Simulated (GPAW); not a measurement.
**Screening of a field by 1T-SiSe2 monolayer**

How does 1T-SiSe2 monolayer screen a perpendicular field?

Program: GPAW 26.7.0. Level of theory: GPAW, PAW setups; layer in a repeated cell with vacuum, relaxation of atoms and in-plane cell, in the first sound run; inputs show where later runs differ. Results are calculated unless marked as measured.

## Step 1: The structure

The cell holds 3 atoms: 2 Se and 1 Si. Its edges and angles: a = 3.510 Å, b = 3.510 Å, c = 17.808 Å, α = 90.0°, β = 90.0°, γ = 120.0°. Vacuum lies along c.

## Step 2: Relaxation

Forces are removed first; all later runs use this geometry.

Contents of run.py:

```python
import json
import numpy as np
from ase import Atoms
from ase.filters import FrechetCellFilter
from ase.optimize import BFGS
from gpaw import GPAW, PW

slab = Atoms(
    ['Se', 'Si', 'Se'],
    positions=[
        [1.75500, 1.01325, 8.00000],
        [0.00000, 0.00000, 8.90402],
        [-0.00000, 2.02650, 9.80805]],
    cell=[[3.51, 0.0, 0.0], [-1.755, 3.03975, 0.0], [0.0, 0.0, 17.808]],
    pbc=[True, True, True])

slab.calc = GPAW(mode=PW(600), xc='PBE', kpts={'size': (9, 9, 1), 'gamma': True},
                 occupations={'name': 'fermi-dirac', 'width': 0.05}, nbands='200%',
                 convergence={'density': 1e-05}, maxiter=200,
                 symmetry={'tolerance': 1e-3}, txt='slab.txt')
result = {}
# The in-plane cell is free; stress needs a cell that repeats along all three vectors
path = []
opt = BFGS(FrechetCellFilter(slab, mask=[1, 1, 0, 0, 0, 1]), maxstep=0.2)
opt.attach(lambda: path.append((slab.get_potential_energy(), slab.positions.tolist(), slab.get_forces().tolist())))
result['relaxed'] = bool(opt.run(fmax=0.02, steps=45))
result['path'] = path
result['cell'] = slab.cell.tolist()
print('in-plane lattice', slab.cell.cellpar().round(4)[[0, 1, 5]])
energy = slab.get_potential_energy()
fermi = slab.calc.get_fermi_level()
v = slab.calc.get_electrostatic_potential().mean((0, 1)) - fermi
n = slab.calc.get_pseudo_density().mean((0, 1))
L = slab.cell[2, 2]
z = np.arange(len(v)) * L / len(v)
low, high = slab.positions[:, 2].min(), slab.positions[:, 2].max()
below, above = np.interp([low - 5.8, high + 5.8], z, v)
slopes = [np.interp(x, z, np.gradient(v, z)) for x in (low - 5.8, high + 5.8)]
eps = np.array([[slab.calc.get_eigenvalues(k, s) for k in range(len(slab.calc.get_ibz_k_points()))]
                for s in range(slab.calc.get_number_of_spins())]) - fermi
top, bottom = eps[eps < 0].max(), eps[eps > 0].min()
dipole = slab.get_dipole_moment()[2]
print(f'energy {energy:.4f} eV, Fermi level {fermi:.4f} eV, dipole {dipole:.5f} e A')
print(f'potential 5.8 A off the faces, from the Fermi level: lower {below:.4f} eV, upper {above:.4f} eV')
print(f'slope of the potential there: lower {slopes[0]:.5f}, upper {slopes[1]:.5f} eV/A')
print(f'nearest levels on the mesh: {top:.4f} and {bottom:.4f} eV')
print('magnetic moment', round(slab.get_magnetic_moment(), 3))
result.update(energy=energy, fermi=fermi, dipole=dipole, below=below, above=above, slopes=slopes, edges=[top, bottom],
              z=z.tolist(), v=v.tolist(), n=n.tolist(), positions=slab.positions.tolist(),
              forces=slab.get_forces(apply_constraint=False).tolist(), moments=slab.get_magnetic_moments().tolist())
json.dump(result, open('result.json', 'w'))
```

The run is started by

```console
> OMP_NUM_THREADS=1 OPENBLAS_NUM_THREADS=1 python run.py
```

The log of the run:

```text
Step          Energy          fmax
BFGS:    0       -9.543360        7.030542
BFGS:    1      -11.377030        4.562412
BFGS:    2      -12.663912        2.014625
BFGS:    3      -12.913498        1.033840
BFGS:    4      -13.012991        1.247538
BFGS:    5      -13.104828        1.327136
BFGS:    6      -13.219361        1.057184
BFGS:    7      -13.320667        0.590450
BFGS:    8      -13.365399        0.057049
BFGS:    9      -13.366033        0.000859
in-plane lattice [  3.5107   3.5107 120.    ]
energy -13.3658 eV, Fermi level -1.5410 eV, dipole 0.00057 e A
potential 5.8 A off the faces, from the Fermi level: lower 5.3873 eV, upper 5.3858 eV
slope of the potential there: lower 0.00042, upper 0.00044 eV/A
nearest levels on the mesh: -0.2863 and 0.2793 eV
magnetic moment 0.0
```

Elapsed: 3.8 min, on 1 thread of Intel Xeon Platinum 8488C (Sapphire Rapids), shared host; peak memory 0.3 GiB.

This step gave:

| Item | Value |
| --- | --- |
| dipole along the normal | 5.74e-4 e·Å |
| levels nearest the Fermi level on the mesh | -0.2863, 0.2793 eV from the Fermi level |

Table of electrostatic potential energy of an electron (without an applied field's), less the Fermi level, planar mean by z:

```
z (Å)  electrostatic potential energy of an electron (without an applied field's), less the Fermi level, planar mean (eV)
    0                                                                                                                5.39
    1                                                                                                                5.39
    2                                                                                                                5.39
    3                                                                                                                5.39
    4                                                                                                                5.39
    5                                                                                                                5.36
    6                                                                                                                4.76
    7                                                                                                               -5.84
    8                                                                                                               -7.05
    9                                                                                                               -11.4
   10                                                                                                               -11.2
   11                                                                                                               -1.35
   12                                                                                                                5.03
   13                                                                                                                5.37
   14                                                                                                                5.38
   15                                                                                                                5.39
   16                                                                                                                5.39
   17                                                                                                                5.39
```

The pseudo valence density, planar mean oscillates, so the rows of the table below give means over windows of 0.85 Å about each position, cut where the curve ends. Its maxima inside the range that stand out by 2 % of the span (Å: e/Å³): 7.12: 0.339, 7.97: 0.427, 9.84: 0.427, 10.68: 0.339. Its minima: 7.46: 0.196, 8.99: 0.209, 10.35: 0.196.

The pseudo valence density, planar mean by z; means over each step:

```csv
z (Å),"pseudo valence density, planar mean (e/Å³)"
2.97,5.3e-6
3.82,6.5e-5
4.67,7.9e-4
5.52,0.00997
6.37,0.110
7.22,0.278
8.07,0.370
8.92,0.241
9.77,0.370
10.62,0.275
11.47,0.0994
12.32,0.00883
13.17,7.0e-4
14.02,5.8e-5
14.87,4.8e-6
```

The relaxation lowered the energy of the cell by 3.82 eV (energies extrapolated to zero smearing; the optimiser's log prints free energies). The largest force left on a free atom is 8.6e-4 eV/Å.

## Step 3: The slab's potential

The work function is the vacuum plateau of the electrostatic potential less the Fermi level; a dipole layer lets the two faces have plateaus of their own.

This step: GPAW, PAW setups; slab in vacuum (GPAW 26.7.0).

The cell differs from the one that the last finished run ended in (c 17.808 → 18.877 Å).

Edit run.py of step 2 so:

```diff
@@ -3,4 +3,2 @@
 from ase import Atoms
-from ase.filters import FrechetCellFilter
-from ase.optimize import BFGS
 from gpaw import GPAW, PW
@@ -10,21 +8,14 @@
     positions=[
-        [1.75500, 1.01325, 8.00000],
-        [0.00000, 0.00000, 8.90402],
-        [-0.00000, 2.02650, 9.80805]],
-    cell=[[3.51, 0.0, 0.0], [-1.755, 3.03975, 0.0], [0.0, 0.0, 17.808]],
-    pbc=[True, True, True])
+        [1.75537, 1.01346, 8.00000],
+        [-0.00000, -0.00000, 9.43834],
+        [-0.00000, 2.02693, 10.87669]],
+    cell=[[3.51074, 0.0, 0.0], [-1.75537, 3.04039, 0.0], [0.0, 0.0, 18.8767]],
+    pbc=[True, True, False])
 
-slab.calc = GPAW(mode=PW(600), xc='PBE', kpts={'size': (9, 9, 1), 'gamma': True},
+slab.calc = GPAW(mode=PW(400), xc='PBE', kpts={'size': (9, 9, 1), 'gamma': True},
                  occupations={'name': 'fermi-dirac', 'width': 0.05}, nbands='200%',
                  convergence={'density': 1e-05}, maxiter=200,
+                 poissonsolver={'dipolelayer': 'xy'},
                  symmetry={'tolerance': 1e-3}, txt='slab.txt')
 result = {}
-# The in-plane cell is free; stress needs a cell that repeats along all three vectors
-path = []
-opt = BFGS(FrechetCellFilter(slab, mask=[1, 1, 0, 0, 0, 1]), maxstep=0.2)
-opt.attach(lambda: path.append((slab.get_potential_energy(), slab.positions.tolist(), slab.get_forces().tolist())))
-result['relaxed'] = bool(opt.run(fmax=0.02, steps=45))
-result['path'] = path
-result['cell'] = slab.cell.tolist()
-print('in-plane lattice', slab.cell.cellpar().round(4)[[0, 1, 5]])
 energy = slab.get_potential_energy()
```

The log of the run:

```text
energy -13.3461 eV, Fermi level -1.7594 eV, dipole 0.00001 e A
potential 5.8 A off the faces, from the Fermi level: lower 5.3865 eV, upper 5.3884 eV
slope of the potential there: lower -0.00002, upper 0.00002 eV/A
nearest levels on the mesh: -0.2866 and 0.2797 eV
magnetic moment 0.0
```

It took 12 s on 1 thread; peak memory 0.18 GiB.

This step gave:

```yaml
dipole_along_the_normal: 9.52e-6 e·Å
levels_nearest_the_fermi_level_on_the_mesh: -0.2866, 0.2797 eV from the Fermi level
upper_work_function: 5.388 eV
lower_work_function: 5.386 eV
upper_ionisation_energy: 5.675 eV
```

Electrostatic potential energy of an electron (without an applied field's), less the Fermi level, planar mean against z:

| z (Å) | electrostatic potential energy of an electron (without an applied field's), less the Fermi level, planar mean (eV) |
| --- | --- |
| 0 | 5.39 |
| 1 | 5.39 |
| 2 | 5.39 |
| 3 | 5.39 |
| 4 | 5.39 |
| 5 | 5.38 |
| 6 | 5.26 |
| 7 | 2.86 |
| 8 | -17.6 |
| 9 | -7.05 |
| 10 | -5.84 |
| 11 | -16.2 |
| 12 | 3.63 |
| 13 | 5.30 |
| 14 | 5.38 |
| 15 | 5.39 |
| 16 | 5.39 |
| 17 | 5.39 |
| 18 | 5.39 |

The pseudo valence density, planar mean by z:

```
z (Å)  pseudo valence density, planar mean (e/Å³)
 0.00                                           0
 0.63                                           0
 1.26                                           0
 1.89                                           0
 2.52                                      5.4e-7
 3.15                                      7.9e-7
 3.78                                      9.8e-6
 4.40                                      5.5e-5
 5.24                                      6.6e-4
 5.87                                     0.00427
 6.50                                      0.0281
 7.13                                       0.163
 7.76                                       0.300
 8.39                                       0.424
 9.02                                       0.291
 9.65                                       0.233
10.28                                       0.410
10.91                                       0.195
11.54                                       0.257
12.16                                      0.0521
12.79                                     0.00799
13.42                                     0.00123
14.26                                      1.1e-4
14.89                                      1.5e-5
15.52                                      3.4e-6
16.15                                           0
16.78                                           0
17.41                                           0
18.04                                           0
18.67                                      4.3e-7
```

The layer is gapped, so the Fermi level lies somewhere inside the gap, set by smearing and numerics, and these work functions are no property of the material; the band edges below the vacuum level are. The potential is flat to 2.2e-5 eV/Å where it is read, so the vacuum is wide enough.

## Step 4: Field on

A uniform field along the normal polarises the slab; the atoms stay fixed, so this is the electronic response alone.

Edit run.py of step 3 so:

```diff
@@ -4,2 +4,3 @@
 from gpaw import GPAW, PW
+from gpaw.external import ConstantElectricField
 
@@ -18,2 +19,3 @@
                  poissonsolver={'dipolelayer': 'xy'},
+                 external=ConstantElectricField(-0.2, [0, 0, 1]),
                  symmetry={'tolerance': 1e-3}, txt='slab.txt')
```

The log of the run:

```text
energy -13.3521 eV, Fermi level -1.7612 eV, dipole -0.06012 e A
potential 5.8 A off the faces, from the Fermi level: lower 4.8804 eV, upper 5.9000 eV
slope of the potential there: lower 0.00000, upper 0.00005 eV/A
nearest levels on the mesh: -0.2865 and 0.2796 eV
magnetic moment 0.0
```

Elapsed: 39 s, on 1 thread; peak memory 0.23 GiB.

This step gave:

| Item | Value |
| --- | --- |
| dipole along the normal | -0.06012 e·Å |
| levels nearest the Fermi level on the mesh | -0.2865, 0.2796 eV from the Fermi level |
| potential below the slab, the applied field's own ramp left out | 4.880 eV from the Fermi level |
| potential above the slab, the applied field's own ramp left out | 5.900 eV from the Fermi level |

Table of electrostatic potential energy of an electron (without an applied field's), less the Fermi level, planar mean by z:

```csv
z (Å),"electrostatic potential energy of an electron (without an applied field's), less the Fermi level, planar mean (eV)"
0.0,5.39
0.5,4.88
1.0,4.88
1.5,4.88
2.0,4.88
2.5,4.88
3.0,4.88
3.5,4.88
4.0,4.88
4.5,4.88
5.0,4.87
5.5,4.85
6.0,4.76
6.5,4.34
7.0,2.42
7.5,-5.29
8.0,-17.9
8.5,-7.76
9.0,-7.13
9.5,-11.5
10.0,-5.74
10.5,-10.1
11.0,-15.9
11.5,-1.66
12.0,4.08
12.5,5.48
13.0,5.80
13.5,5.88
14.0,5.89
14.5,5.90
15.0,5.90
15.5,5.90
16.0,5.90
16.5,5.90
17.0,5.90
17.5,5.90
18.0,5.90
18.5,5.86
```

The dipole is now -0.0601 e Å, against 9.5e-6 in the run without a field.

## Step 5: In a field

Edit run.py of step 4 so:

```diff
@@ -19,3 +19,3 @@
                  poissonsolver={'dipolelayer': 'xy'},
-                 external=ConstantElectricField(-0.2, [0, 0, 1]),
+                 external=ConstantElectricField(-0.1, [0, 0, 1]),
                  symmetry={'tolerance': 1e-3}, txt='slab.txt')
```

The log of the run:

```text
energy -13.3476 eV, Fermi level -1.7598 eV, dipole -0.03006 e A
potential 5.8 A off the faces, from the Fermi level: lower 5.1333 eV, upper 5.6430 eV
slope of the potential there: lower -0.00001, upper 0.00004 eV/A
nearest levels on the mesh: -0.2866 and 0.2797 eV
magnetic moment 0.0
```

Wall time 38 s (1 thread); peak memory 0.23 GiB.

This step gave:

```yaml
dipole_along_the_normal: -0.03006 e·Å
levels_nearest_the_fermi_level_on_the_mesh: -0.2866, 0.2797 eV from the Fermi level
potential_below_the_slab_the_applied_field_s_own_ramp_left_out: 5.133 eV from the Fermi level
potential_above_the_slab_the_applied_field_s_own_ramp_left_out: 5.643 eV from the Fermi level
```

The electrostatic potential energy of an electron (without an applied field's), less the Fermi level, planar mean by z:

z (Å), electrostatic potential energy of an electron (without an applied field's), less the Fermi level, planar mean (eV) and a bar from the least value:
```
      0.0        5.4 ##############################
      0.5        5.1 #############################
      1.0        5.1 #############################
      1.5        5.1 #############################
      2.0        5.1 #############################
      2.5        5.1 #############################
      3.0        5.1 #############################
      3.5        5.1 #############################
      4.0        5.1 #############################
      4.5        5.1 #############################
      5.0        5.1 #############################
      5.5        5.1 #############################
      6.0        5.0 #############################
      6.5        4.6 #############################
      7.0        2.6 ##########################
      7.5       -5.1 ################
      8.0      -17.7 
      8.5       -7.7 #############
      9.0       -7.1 ##############
      9.5      -11.5 ########
     10.0       -5.8 ###############
     10.5      -10.2 ##########
     11.0      -16.0 ##
     11.5       -1.9 ####################
     12.0        3.9 ############################
     12.5        5.2 #############################
     13.0        5.5 ##############################
     13.5        5.6 ##############################
     14.0        5.6 ##############################
     14.5        5.6 ##############################
     15.0        5.6 ##############################
     15.5        5.6 ##############################
     16.0        5.6 ##############################
     16.5        5.6 ##############################
     17.0        5.6 ##############################
     17.5        5.6 ##############################
     18.0        5.6 ##############################
     18.5        5.6 ##############################
```

The dipole is now -0.0301 e Å, against 9.5e-6 in the run without a field.

## Step 6: Field on

Edit run.py of step 5 so:

```diff
@@ -19,3 +19,3 @@
                  poissonsolver={'dipolelayer': 'xy'},
-                 external=ConstantElectricField(-0.1, [0, 0, 1]),
+                 external=ConstantElectricField(-0.05, [0, 0, 1]),
                  symmetry={'tolerance': 1e-3}, txt='slab.txt')
```

The log of the run:

```text
energy -13.3465 eV, Fermi level -1.7595 eV, dipole -0.01503 e A
potential 5.8 A off the faces, from the Fermi level: lower 5.2602 eV, upper 5.5150 eV
slope of the potential there: lower -0.00002, upper 0.00003 eV/A
nearest levels on the mesh: -0.2866 and 0.2797 eV
magnetic moment 0.0
```

Run time: 38 s. Hardware: 1 thread; peak memory 0.24 GiB.

Electrostatic potential energy of an electron (without an applied field's), less the Fermi level, planar mean against z:

| z (Å) | electrostatic potential energy of an electron (without an applied field's), less the Fermi level, planar mean (eV) |
| --- | --- |
| 0.0 | 5.39 |
| 0.5 | 5.26 |
| 1.0 | 5.26 |
| 1.5 | 5.26 |
| 2.0 | 5.26 |
| 2.5 | 5.26 |
| 3.0 | 5.26 |
| 3.5 | 5.26 |
| 4.0 | 5.26 |
| 4.5 | 5.26 |
| 5.0 | 5.25 |
| 5.5 | 5.23 |
| 6.0 | 5.13 |
| 6.5 | 4.70 |
| 7.0 | 2.75 |
| 7.5 | -5.02 |
| 8.0 | -17.7 |
| 8.5 | -7.63 |
| 9.0 | -7.07 |
| 9.5 | -11.5 |
| 10.0 | -5.81 |
| 10.5 | -10.2 |
| 11.0 | -16.1 |
| 11.5 | -1.95 |
| 12.0 | 3.74 |
| 12.5 | 5.11 |
| 13.0 | 5.42 |
| 13.5 | 5.49 |
| 14.0 | 5.51 |
| 14.5 | 5.51 |
| 15.0 | 5.51 |
| 15.5 | 5.51 |
| 16.0 | 5.51 |
| 16.5 | 5.52 |
| 17.0 | 5.51 |
| 17.5 | 5.52 |
| 18.0 | 5.52 |
| 18.5 | 5.51 |

## Step 7: In a field

Edit run.py of step 6 so:

```diff
@@ -19,3 +19,3 @@
                  poissonsolver={'dipolelayer': 'xy'},
-                 external=ConstantElectricField(-0.05, [0, 0, 1]),
+                 external=ConstantElectricField(0.05, [0, 0, 1]),
                  symmetry={'tolerance': 1e-3}, txt='slab.txt')
```

The log of the run:

```text
energy -13.3465 eV, Fermi level -1.7595 eV, dipole 0.01503 e A
potential 5.8 A off the faces, from the Fermi level: lower 5.5150 eV, upper 5.2602 eV
slope of the potential there: lower -0.00003, upper 0.00002 eV/A
nearest levels on the mesh: -0.2866 and 0.2797 eV
magnetic moment 0.0
```

Wall time 37 s (1 thread); peak memory 0.23 GiB.

Electrostatic potential energy of an electron (without an applied field's), less the Fermi level, planar mean against z:

z (Å), electrostatic potential energy of an electron (without an applied field's), less the Fermi level, planar mean (eV) and a bar from the least value:
```
        0        5.4 ##############################
        1        5.5 ##############################
        2        5.5 ##############################
        3        5.5 ##############################
        4        5.5 ##############################
        5        5.5 ##############################
        6        5.4 ##############################
        7        3.0 ###########################
        8      -17.5 
        9       -7.0 ##############
       10       -5.9 ###############
       11      -16.3 ##
       12        3.5 ###########################
       13        5.2 ##############################
       14        5.3 ##############################
       15        5.3 ##############################
       16        5.3 ##############################
       17        5.3 ##############################
       18        5.3 ##############################
```

[end of part 1 of 2]

[Logs are printed without paths, hosts, clocks, repeated set-up lines and the standing remarks that a program may print on its own settings, such as how far it seeks lower states.]

[Hosts, paths, dates, database ids (printed as entryN), source tags and the programs' standing remarks are cut or masked in the printed files.]
